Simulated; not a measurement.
# How settings change the result for random alloy of the diamond Si-Ge line, x = 0.375 (64 atoms), part 2 of 4

One fixed geometry of random alloy of the diamond Si-Ge line, x = 0.375 (64 atoms) is solved on a ladder of settings. A setting counts as converged where the r.m.s. difference of forces stays under 1 % of the r.m.s. force.

Kohn-Sham DFT, PBE, PAW (set soft_2), plane waves.

The cell: 24 Ge and 40 Si. The host structure and its lattice constant were typed by rule, without a check against the phase diagram. Only the Γ point is sampled in the main run, in a cell whose shortest periodic width is 11 Å.

So far. Step 3 (K-mesh 2×2×2): Forces differ from the reference by 10 meV/Å r.m.s., 2.7 % of their size, over a tolerance of 1 %; the energy by -111 meV/atom, the pressure by -0.44 GPa and the gap by +0.011 eV. It took 2.8 min and 8 cycles; the reference's time can't be set against it, since the two runs asked for unlike analyses. This is the tighter run, so the reference isn't converged in this setting (nor is this run shown to be).

## (4) Functional HSE06

HSE06 mixes in a quarter of exact exchange at short range, which counters self-interaction, at a higher cost.

This step: Kohn-Sham DFT, HSE06, PAW (set soft_2), plane waves.

input.yaml reads:

```yaml
crystal:
  lattice:
    - [11.15625, 0.0, 0.0]
    - [0.0, 11.15625, 0.0]
    - [0.0, 0.0, 11.15625]
  atoms:
    [... the 64 atom lines of step 2 ...]
kpoints:
  mp_grid: { grid: [1, 1, 1] }
hamiltonian:
  xc: hse06
scf:
  occupations: { method: fixed }
output:
  forces: true
  stress: true
  populations: intrinsic
  dos:
    method: { smearing: { sigma: 0.08 } }
    de: 0.1
    projected: { site_lists: { Ge: [Ge], Si: [Si] } }
  eigenvalues: true
```

Run with:

```sh
> dft run input.yaml --threads 4 --pin off --max-ram 8192MiB --backend cpu --events-out ev --progress --plain --runs-dir out
```

The program printed:

```text
Warning: output.stress: scf.convergence.dr2_threshold = 1e-7 eV (the SCF's general default) is looser than the 1.6e-9 eV advised for a printed stress (1e-10 eV for each atom of the cell: 64, of which 16 are counted). What an SCF threshold leaves in a stress goes as its square root, and in the free energy as the threshold itself, and one threshold admits the most on a small cell: [...]
Warning: output.stress: scf.exx.energy_threshold = 1e-6 eV is looser than the 1.6e-7 eV advised for a stress under a hybrid functional (1e-8 eV for each atom of the cell: 64, of which 16 are counted). Every SCF of the exchange loop can meet its threshold on dr2 while the loop round them stops early: [...]
exact exchange: scf.exx.singularity resolves to wigner_seitz, which cuts the screened interaction at the faces of the exchange supercell's Wigner-Seitz cell, so that each pair interacts once, at the shortest of its separations (the periodic images that this leaves out come, [...]
[...]
davidson cushion auto → on  (no smearing: the cushion is to keep the highest requested band from converging to the state above it; pin scf.eigensolver.cushion to override)
Crystal: 64 atoms, lattice volume = 1388.528 Å³
Basis set: ecut = 420 eV, 27201 PW (Γ), exchange–correlation on 150×150×150 points (8 copies of the dense FFT grid, shifted against one another)
Bands: 312, of which v1, the nominal top of the filled ones, is band 248 counted from 1 (247 counted from 0)
Symmetry: 1 space group operations
[...]
k-points: 1
[...]
SCF iter   1: F=—  HF=-128502.637078 eV  |F-HF|=—  |Δ(HF+E_count)|=         —  Δρ=1.61e-3  dr2=5.83e-2  ethr=1.77e-3  ⟨swp⟩=16.0  Hψ=1615  notcnv=0
[...]
SCF iter   6: F=—  HF=-128502.657368 eV  |F-HF|=—  |Δ(HF+E_count)|=   2.20e-5  Δρ=5.60e-5  dr2=3.46e-5  ethr=2.83e-8  ⟨swp⟩=5.0  Hψ=916  notcnv=0
SCF iter   7: F=-128502.657379 eV  HF=-128502.657389 eV  |F-HF|=9.51e-6  |Δ(HF+E_count)|=   2.12e-5  Δρ=2.80e-5  dr2=2.26e-5  ethr=6.97e-9  ⟨swp⟩=4.0  Hψ=866  notcnv=0
SCF 1 stopped early in 7 iterations: F = -128502.657379 eV  dr2 = 2.26e-5
[...]
Exchange kernel: α = 0.2500, screened, ω = 0.2079 Å⁻¹, Wigner–Seitz truncation, v(0) = 953.6721 eV·Å³, q-mesh 1×1×1, nearest image of the exchange supercell L = 11.16 Å, pair-density grid 48×48×48, without the augmentation charges, whose exchange is taken in its separable form (sized by the pseudopotential files, [...]
Frozen-core exchange: fock
SCF iter   1: F=—  HF=-128543.900645 eV  |F-HF|=—  |Δ(HF+E_count)|=         —  Δρ=7.90e-3  dr2=3.57e-1  ethr=4.56e-8  ⟨swp⟩=12.0  Hψ=2057  notcnv=0
[...]
SCF iter   7: F=—  HF=-128543.805818 eV  |F-HF|=—  |Δ(HF+E_count)|=   4.81e-3  Δρ=1.62e-4  dr2=1.23e-3  ethr=4.56e-8  ⟨swp⟩=5.0  Hψ=1210  notcnv=0
SCF iter   8: F=-128543.805537 eV  HF=-128543.805557 eV  |F-HF|=2.03e-5  |Δ(HF+E_count)|=   2.61e-4  Δρ=3.30e-5  dr2=4.62e-5  ethr=4.56e-8  ⟨swp⟩=4.0  Hψ=875  notcnv=0
SCF 2 stopped early in 8 iterations: F = -128543.805537 eV  dr2 = 4.62e-5
  Residual-converged pass: ⟨swp⟩=4.0  Hψ=940  notcnv=0  max |occ|·‖R‖ = 6.4e-6 eV (tolerance 6.7e-6 eV)  dr2=4.67e-5  dr2_onsite=2.14e-6  max |Δocc| = 0.0e0
hybrid outer 1: dexx = +2.036e-1 eV, tail = 4.66e-4 eV
[...]
Frozen-core exchange: fock
SCF iter   1: F=—  HF=-128543.808591 eV  |F-HF|=—  |Δ(HF+E_count)|=         —  Δρ=4.61e-5  dr2=3.93e-5  ethr=4.70e-7  ⟨swp⟩=4.0  Hψ=746  notcnv=0
[...]
SCF iter   6: F=—  HF=-128543.808595 eV  |F-HF|=—  |Δ(HF+E_count)|=   1.56e-7  Δρ=1.03e-6  dr2=1.63e-8  ethr=7.75e-12  ⟨swp⟩=6.0  Hψ=1041  notcnv=0  defer=18
SCF iter   7: F=-128543.808595 eV  HF=-128543.808595 eV  |F-HF|=2.92e-9  |Δ(HF+E_count)|=   5.59e-9  Δρ=3.18e-7  dr2=3.99e-9  ethr=3.09e-12  ⟨swp⟩=7.0  Hψ=809  notcnv=0
SCF 3 converged in 7 iterations: F = -128543.808595 eV  dr2 = 3.99e-9
[...]
hybrid outer 2: dexx = +9.937e-6 eV, tail = 7.86e-8 eV, Δε = 3.17e-3 eV (about 5.60e-5 eV left of the loop's levels), ΔF = 5.18e-3 eV/Å (tail 4.08e-4)
hybrid SCF converged: 2 outer / 15 inner (+7 warm-up), last move |dexx| = 9.94e-6 eV, tail = 7.86e-8 eV
Stability not checked: this state was not tested for a lower state beside it, because the functional holds exact exchange (a hybrid, or Hartree-Fock), whose exchange loop this test does not read (fock_operator; see scf.lower_state_search)
Free energy (F): -128543.808596 eV
Frozen-core exchange: fock
[...]
Internal energy: -128543.808596 eV  (E = F + TS)
E sigma→0 (E₀):  -128543.808596 eV
Fermi energy:    6.536983 eV
[...]
Σ components = -128543.808596   (vs F -128543.808596, Δ=0.00e0)
--- Forces (eV/Å), atoms counted from 1 ---
  atom   1  Ge    -0.98061585     0.52122450     0.20454422
  atom   2  Si     0.75353376    -0.43925522     0.69091965
  atom   3  Ge    -0.55818285    -0.15072442    -0.43389215
  atom   4  Ge     0.29499836     0.13890066     0.86519057
[...]
atom  64  Si    -0.24660532     0.11295153    -0.25798111
  max |Σ_I F_I| component: 1.74e-4 eV/Å
--- Stress (GPa, compression-positive) ---
       -1.865190       0.156691      -0.115663
        0.156691      -1.849981       0.189466
       -0.115663       0.189466      -1.855263
  P = ⅓ Tr σ = -1.8568 GPa (-18.568 kbar)
--- Band table (eV) ---
[...]
--- intrinsic populations: 64 sites ---
  site symbol       q [e]
     0     Ge     14.0562
     1     Si      3.9421
     2     Ge     14.0328
[...]
63     Si      3.9869
  spilling = -0.000000 (of n_electrons = 496.000000)
```

Elapsed: 4.7 min, on 4 threads of Arm Neoverse V2, shared host; peak memory 3.6 GiB; 18 min of CPU time.

The program notes that the exchange threshold is loose for the stress and the SCF threshold is loose for the stress.

Forces differ from the reference by 24 meV/Å r.m.s., 6.3 % of their size; the pressure by -1.9 GPa and the gap by +0.63 eV. It took 4.7 min and 22 cycles; the reference's time can't be set against it, since the two runs asked for unlike analyses.

Read from the output:

| Quantity | Value |
| --- | --- |
| free energy | -128543.8086 eV |
| free energy per atom | -2008.4970 eV/atom |
| SCF cycles | 22 |
| pressure | -1.857 GPa |
| r.m.s. force component | 0.3854 eV/Å |
| longest force | 1.69 eV/Å |
| Fermi energy | 6.537 eV |
| gap (highest filled to lowest empty level) | 1.16 eV |

Length of the force by element:

| element | coordination | atoms | mean length of the force (eV/Å) | spread | least | most |
| --- | --- | --- | --- | --- | --- | --- |
| Ge | all | 24 | 0.674 | 0.376 | 0.129 | 1.69 |
| Si | all | 40 | 0.553 | 0.223 | 0.0988 | 1.11 |

Intrinsic-atomic-orbital charges by element:

| element | coordination | atoms | mean charge (e) | spread | least | most |
| --- | --- | --- | --- | --- | --- | --- |
| Ge | all | 24 | -0.0481 | 0.0212 | -0.0804 | 0.0139 |
| Si | all | 40 | 0.0289 | 0.0194 | -0.0064 | 0.0786 |

Charge against the make-up of the first shell:

| Si neighbours of Ge | atoms | mean charge (e) |
| --- | --- | --- |
| 0 | 1 | 0.014 |
| 1 | 2 | -0.015 |
| 2 | 4 | -0.032 |
| 3 | 14 | -0.056 |
| 4 | 3 | -0.077 |

Density of states as counts of states in windows of 1 eV (from the Fermi level), total and the larger projections:

| from (eV) | to (eV) | total | Si p | Ge p | Si s | Ge s |
| --- | --- | --- | --- | --- | --- | --- |
| -10 | -9 | 13.0 | 3.1 | 1.8 | 3.1 | 5.0 |
| -9 | -8 | 23.0 | 5.3 | 3.4 | 11.1 | 3.1 |
| -8 | -7 | 8.0 | 3.3 | 2.2 | 1.7 | 0.6 |
| -7 | -6 | 24.0 | 7.9 | 4.8 | 7.5 | 3.6 |
| -6 | -5 | 0.0 | 0.0 | 0.0 | 0.0 | 0.0 |
| -5 | -4 | 52.6 | 28.4 | 17.2 | 4.3 | 2.2 |
| -4 | -3 | 19.4 | 12.0 | 6.7 | 0.4 | 0.1 |
| -3 | -2 | 23.1 | 14.6 | 8.3 | 0.0 | 0.0 |
| -2 | -1 | 40.9 | 24.9 | 15.5 | 0.0 | 0.0 |
| -1 | 0 | 5.6 | 3.2 | 2.2 | 0.0 | 0.0 |
| 0 | 1 | 0.5 | 0.3 | 0.2 | 0.0 | 0.0 |
| 1 | 2 | 31.9 | 11.4 | 5.8 | 7.1 | 4.6 |
| 2 | 3 | 20.8 | 8.4 | 3.8 | 3.8 | 2.5 |
| 3 | 4 | 24.3 | 8.7 | 5.2 | 3.2 | 1.5 |
| 4 | 5 | 22.1 | 9.8 | 5.3 | 0.1 | 0.1 |

The curve was stored every 0.10 eV, coarse against its broadening of 0.08 eV, so these counts are rough.

With fixed occupations the program's Fermi level is the highest filled level; weight inside the gap is the broadening of levels at its edges.

Between -26 and -10 eV lie 46 more states.

The stored curve holds about 256 of the 496 electrons; the rest, give or take the few that broadening carries across the Fermi level, lie in deeper levels below its range.

The levels nearest the highest filled one (over half full), pooled over k-points and spins:

| level less the highest filled one (eV) | occupation |
| --- | --- |
| -1.34 | 2 |
| -1.33 | 2 |
| -1.32 | 2 |
| -0.0766 | 2 |
| -0.0702 | 2 |
| 0 | 2 |
| 1.16 | 0 |
| 1.27 | 0 |
| 1.30 | 0 |
| 1.31 | 0 |
| 1.33 | 0 |
| 1.40 | 0 |

## (5) JTH PAW set (1080 eV)

Another set of potentials is tried, to see how much of the result hangs on them. Both sets freeze the same number of core electrons. Besides, the cutoff goes from 420 to 1080 eV.

This step: Kohn-Sham DFT, PBE, PAW (jth set), plane waves.

input.yaml, the sections that differ from step 4:

```yaml
hamiltonian:
  xc: pbe
  pseudopotentials: { kind: paw, source: jth }
output:
  forces: true
  stress: true
  populations: true
  dos:
    method: { smearing: { sigma: 0.1 } }
    de: 0.1
    projected: { site_lists: { Ge: [Ge], Si: [Si] } }
  eigenvalues: true
# crystal, kpoints, scf: as in step 4
```

The program printed:

```text
Warning: <dir> the checks of this Ge dataset prove no rule for summing its radial tables, as where they were carried onto another mesh than they were made on, and Gregory's rule is taken, under which a leading mesh point left out moves its sums only by what lay on the interval it spanned. [...]
Warning: <dir> the checks of this Si dataset prove no rule for summing its radial tables, as where they were carried onto another mesh than they were made on, and Gregory's rule is taken, under which a leading mesh point left out moves its sums only by what lay on the interval it spanned. [...]
[...]
Crystal: 64 atoms, lattice volume = 1388.528 Å³
Basis set: ecut = 1080 eV, 111875 PW (Γ), exchange–correlation on 300×300×300 points (8 copies of the dense FFT grid, shifted against one another)
Bands: 312, of which v1, the nominal top of the filled ones, is band 248 counted from 1 (247 counted from 0)
Symmetry: 1 space group operations
[...]
k-points: 1
[...]
SCF iter   1: F=—  HF=-128460.079625 eV  |F-HF|=—  |Δ(HF+E_count)|=         —  Δρ=4.24e-2  dr2=2.45e1  ethr=3.10e-3  ⟨swp⟩=6.0  Hψ=1506  notcnv=0  defer=55
[...]
SCF iter   9: F=—  HF=-128455.368280 eV  |F-HF|=—  |Δ(HF+E_count)|=   1.37e-6  Δρ=4.15e-6  dr2=2.12e-7  ethr=5.35e-10  ⟨swp⟩=2.0  Hψ=505  notcnv=0  defer=62
SCF iter  10: F=-128455.368280 eV  HF=-128455.368280 eV  |F-HF|=8.56e-8  |Δ(HF+E_count)|=   2.23e-7  Δρ=1.29e-6  dr2=1.90e-8  ethr=2.02e-11  ⟨swp⟩=28.0  Hψ=3357  notcnv=0
SCF 1 converged in 10 iterations: F = -128455.368280 eV  dr2 = 1.90e-8
[...]
SCF converged after 10 iterations
Free energy (F): -128455.368280 eV
[...]
Internal energy: -128455.368280 eV  (E = F + TS)
E sigma→0 (E₀):  -128455.368280 eV
Fermi energy:    7.700693 eV
[...]
Σ components = -128455.368280   (vs F -128455.368280, Δ=0.00e0)
--- Forces (eV/Å), atoms counted from 1 ---
  atom   1  Ge    -0.96270306     0.52586018     0.23378252
  atom   2  Si     0.73758123    -0.43942865     0.67650424
  atom   3  Ge    -0.52494703    -0.22238449    -0.41048158
  atom   4  Ge     0.31605553     0.17425099     0.84464457
[...]
atom  64  Si    -0.27077199     0.14572697    -0.26759777
  max |Σ_I F_I| component: 5.77e-6 eV/Å
--- Stress (GPa, compression-positive) ---
        0.075072       0.155926      -0.113677
        0.155926       0.087425       0.188860
       -0.113677       0.188860       0.082697
  P = ⅓ Tr σ = 0.0817 GPa (0.817 kbar)
--- Band table (eV) ---
[...]
--- Löwdin populations: 64 sites ---
  site symbol       q [e]
     0     Ge     14.0816
     1     Si      3.8635
     2     Ge     14.0414
[...]
63     Si      3.9425
  spilling = 0.003517 (of n_electrons = 496.000000)
```

It took 72 s on 4 threads; peak memory 7.1 GiB.

Notices of the run: radial quadrature taken.

Keys that differ from the reference: hamiltonian.pseudopotentials.kind = "paw" and hamiltonian.pseudopotentials.source = "jth".

Forces differ from the reference by 5.1 meV/Å r.m.s., 1.3 % of their size; the gap by +0.0073 eV. It took 72 s and 10 cycles; the reference's time can't be set against it, since the two runs asked for unlike analyses.

## (6) Functional HSE06

HSE06 mixes in a quarter of exact exchange at short range, which counters self-interaction, at a higher cost.

This step: Kohn-Sham DFT, HSE06, PAW (set soft_2), plane waves.

Changes to input.yaml since step 5:

```diff
@@ -10,4 +10,3 @@
 hamiltonian:
-  xc: pbe
-  pseudopotentials: { kind: paw, source: jth }
+  xc: hse06
 scf:
```

The program printed:

```text
[...]
Crystal: 64 atoms, lattice volume = 1388.528 Å³
Basis set: ecut = 420 eV, 27201 PW (Γ), exchange–correlation on 150×150×150 points (8 copies of the dense FFT grid, shifted against one another)
Bands: 312, of which v1, the nominal top of the filled ones, is band 248 counted from 1 (247 counted from 0)
Symmetry: 1 space group operations
[...]
k-points: 1
[...]
SCF iter   1: F=—  HF=-128502.637078 eV  |F-HF|=—  |Δ(HF+E_count)|=         —  Δρ=1.61e-3  dr2=5.83e-2  ethr=1.77e-3  ⟨swp⟩=16.0  Hψ=1615  notcnv=0
[...]
SCF iter   6: F=—  HF=-128502.657368 eV  |F-HF|=—  |Δ(HF+E_count)|=   2.20e-5  Δρ=5.60e-5  dr2=3.46e-5  ethr=2.83e-8  ⟨swp⟩=5.0  Hψ=916  notcnv=0
SCF iter   7: F=-128502.657379 eV  HF=-128502.657389 eV  |F-HF|=9.51e-6  |Δ(HF+E_count)|=   2.12e-5  Δρ=2.80e-5  dr2=2.26e-5  ethr=6.97e-9  ⟨swp⟩=4.0  Hψ=866  notcnv=0
SCF 1 stopped early in 7 iterations: F = -128502.657379 eV  dr2 = 2.26e-5
[...]
Frozen-core exchange: fock
SCF iter   1: F=—  HF=-128543.900645 eV  |F-HF|=—  |Δ(HF+E_count)|=         —  Δρ=7.90e-3  dr2=3.57e-1  ethr=4.56e-8  ⟨swp⟩=12.0  Hψ=2057  notcnv=0
[...]
SCF iter   7: F=—  HF=-128543.805818 eV  |F-HF|=—  |Δ(HF+E_count)|=   4.81e-3  Δρ=1.62e-4  dr2=1.23e-3  ethr=4.56e-8  ⟨swp⟩=5.0  Hψ=1210  notcnv=0
SCF iter   8: F=-128543.805537 eV  HF=-128543.805557 eV  |F-HF|=2.03e-5  |Δ(HF+E_count)|=   2.61e-4  Δρ=3.30e-5  dr2=4.62e-5  ethr=4.56e-8  ⟨swp⟩=4.0  Hψ=875  notcnv=0
SCF 2 stopped early in 8 iterations: F = -128543.805537 eV  dr2 = 4.62e-5
[...]
hybrid outer 1: dexx = +2.036e-1 eV, tail = 4.66e-4 eV
[...]
Frozen-core exchange: fock
SCF iter   1: F=—  HF=-128543.808591 eV  |F-HF|=—  |Δ(HF+E_count)|=         —  Δρ=4.61e-5  dr2=3.93e-5  ethr=4.70e-7  ⟨swp⟩=4.0  Hψ=746  notcnv=0
[...]
SCF iter   6: F=—  HF=-128543.808595 eV  |F-HF|=—  |Δ(HF+E_count)|=   1.56e-7  Δρ=1.03e-6  dr2=1.63e-8  ethr=7.75e-12  ⟨swp⟩=6.0  Hψ=1041  notcnv=0  defer=18
SCF iter   7: F=-128543.808595 eV  HF=-128543.808595 eV  |F-HF|=2.92e-9  |Δ(HF+E_count)|=   5.59e-9  Δρ=3.18e-7  dr2=3.99e-9  ethr=3.09e-12  ⟨swp⟩=7.0  Hψ=809  notcnv=0
SCF 3 converged in 7 iterations: F = -128543.808595 eV  dr2 = 3.99e-9
[...]
Free energy (F): -128543.808596 eV
Frozen-core exchange: fock
[...]
Internal energy: -128543.808596 eV  (E = F + TS)
E sigma→0 (E₀):  -128543.808596 eV
Fermi energy:    6.536983 eV
[...]
Σ components = -128543.808596   (vs F -128543.808596, Δ=0.00e0)
--- Forces (eV/Å), atoms counted from 1 ---
  atom   1  Ge    -0.98061585     0.52122450     0.20454422
  atom   2  Si     0.75353376    -0.43925522     0.69091965
  atom   3  Ge    -0.55818285    -0.15072442    -0.43389215
  atom   4  Ge     0.29499836     0.13890066     0.86519057
[...]
atom  64  Si    -0.24660532     0.11295153    -0.25798111
  max |Σ_I F_I| component: 1.74e-4 eV/Å
--- Stress (GPa, compression-positive) ---
       -1.865190       0.156691      -0.115663
        0.156691      -1.849981       0.189466
       -0.115663       0.189466      -1.855263
  P = ⅓ Tr σ = -1.8568 GPa (-18.568 kbar)
--- Band table (eV) ---
[...]
--- Löwdin populations: 64 sites ---
  site symbol       q [e]
     0     Ge     14.0263
     1     Si      3.9131
     2     Ge     14.0043
[...]
63     Si      3.9535
  spilling = 0.004041 (of n_electrons = 496.000000)
```

Wall time 4.6 min (4 threads); peak memory 3.6 GiB; 17 min of CPU time.

Forces differ from the reference by 24 meV/Å r.m.s., 6.3 % of their size; the pressure by -1.9 GPa and the gap by +0.63 eV. It took 4.6 min and 22 cycles; the reference's time can't be set against it, since the two runs asked for unlike analyses.

The run gave:

- free energy: -128543.8086 eV
- free energy per atom: -2008.4970 eV/atom
- SCF cycles: 22
- pressure: -1.857 GPa
- r.m.s. force component: 0.3854 eV/Å
- longest force: 1.69 eV/Å
- Fermi energy: 6.537 eV
- gap (highest filled to lowest empty level): 1.16 eV
- spilling of the projection: 0.004041

Length of the force by element:

| element | coordination | atoms | mean length of the force (eV/Å) | spread | least | most |
| --- | --- | --- | --- | --- | --- | --- |
| Ge | all | 24 | 0.674 | 0.376 | 0.129 | 1.69 |
| Si | all | 40 | 0.553 | 0.223 | 0.0988 | 1.11 |

Löwdin charges by element (they lack the spilled electrons, 0.031 e an atom on average):

| element | coordination | atoms | mean charge (e) | spread | least | most |
| --- | --- | --- | --- | --- | --- | --- |
| Ge | all | 24 | -0.0183 | 0.0193 | -0.0477 | 0.0385 |
| Si | all | 40 | 0.0611 | 0.0174 | 0.029 | 0.106 |

Charge against the make-up of the first shell:

| Ge neighbours of Ge | atoms | mean charge (e) |
| --- | --- | --- |
| 0 | 3 | -0.045 |
| 1 | 14 | -0.025 |
| 2 | 4 | -0.003 |
| 3 | 2 | 0.012 |
| 4 | 1 | 0.038 |

States in the cell by windows of 1 eV, zero at the Fermi level; the larger projections on atomic orbitals stand beside the total:

| from (eV) | to (eV) | total | Si p | Ge p | Si s | Ge s |
| --- | --- | --- | --- | --- | --- | --- |
| -14 | -13 | 2.0 | 0.0 | 0.0 | 1.0 | 1.0 |
| -13 | -12 | 11.9 | 1.8 | 1.2 | 4.2 | 4.6 |
| -12 | -11 | 23.8 | 4.1 | 2.5 | 8.7 | 8.4 |
| -11 | -10 | 8.2 | 1.3 | 0.8 | 5.1 | 1.1 |
| -10 | -9 | 13.1 | 3.1 | 1.8 | 3.2 | 5.0 |
| -9 | -8 | 23.0 | 5.3 | 3.4 | 11.1 | 3.1 |
| -8 | -7 | 7.9 | 3.3 | 2.1 | 1.7 | 0.6 |
| -7 | -6 | 24.0 | 7.9 | 4.8 | 7.5 | 3.6 |
| -6 | -5 | 0.0 | 0.0 | 0.0 | 0.0 | 0.0 |
| -5 | -4 | 51.5 | 27.7 | 16.8 | 4.3 | 2.2 |
| -4 | -3 | 20.5 | 12.7 | 7.1 | 0.5 | 0.1 |
| -3 | -2 | 22.6 | 14.2 | 8.1 | 0.0 | 0.0 |
| -2 | -1 | 41.5 | 25.3 | 15.7 | 0.0 | 0.0 |
| -1 | 0 | 5.3 | 3.1 | 2.1 | 0.0 | 0.0 |
| 0 | 1 | 0.8 | 0.4 | 0.3 | 0.0 | 0.0 |
| 1 | 2 | 31.9 | 11.4 | 5.8 | 7.1 | 4.5 |
| 2 | 3 | 20.6 | 8.3 | 3.8 | 3.8 | 2.4 |
| 3 | 4 | 24.8 | 8.9 | 5.3 | 3.2 | 1.5 |
| 4 | 5 | 22.1 | 9.8 | 5.2 | 0.1 | 0.1 |

With fixed occupations the program's Fermi level is the highest filled level; weight inside the gap is the broadening of levels at its edges.

The stored curve holds about 256 of the 496 electrons; the rest, give or take the few that broadening carries across the Fermi level, lie in deeper levels below its range.

The levels nearest the highest filled one (over half full), pooled over k-points and spins:

| level less the highest filled one (eV) | occupation |
| --- | --- |
| -1.34 | 2 |
| -1.33 | 2 |
| -1.32 | 2 |
| -0.0766 | 2 |
| -0.0702 | 2 |
| 0 | 2 |
| 1.16 | 0 |
| 1.27 | 0 |
| 1.30 | 0 |
| 1.31 | 0 |
| 1.33 | 0 |
| 1.40 | 0 |

(Part 2 of 4 ends here.)

[Logs are printed without paths, hosts, clocks, repeated set-up lines and the standing remarks that a program may print on its own settings, such as how far it seeks lower states.]

[Hosts, paths, dates, database ids (printed as entryN), source tags and the programs' standing remarks are cut or masked in the printed files.]
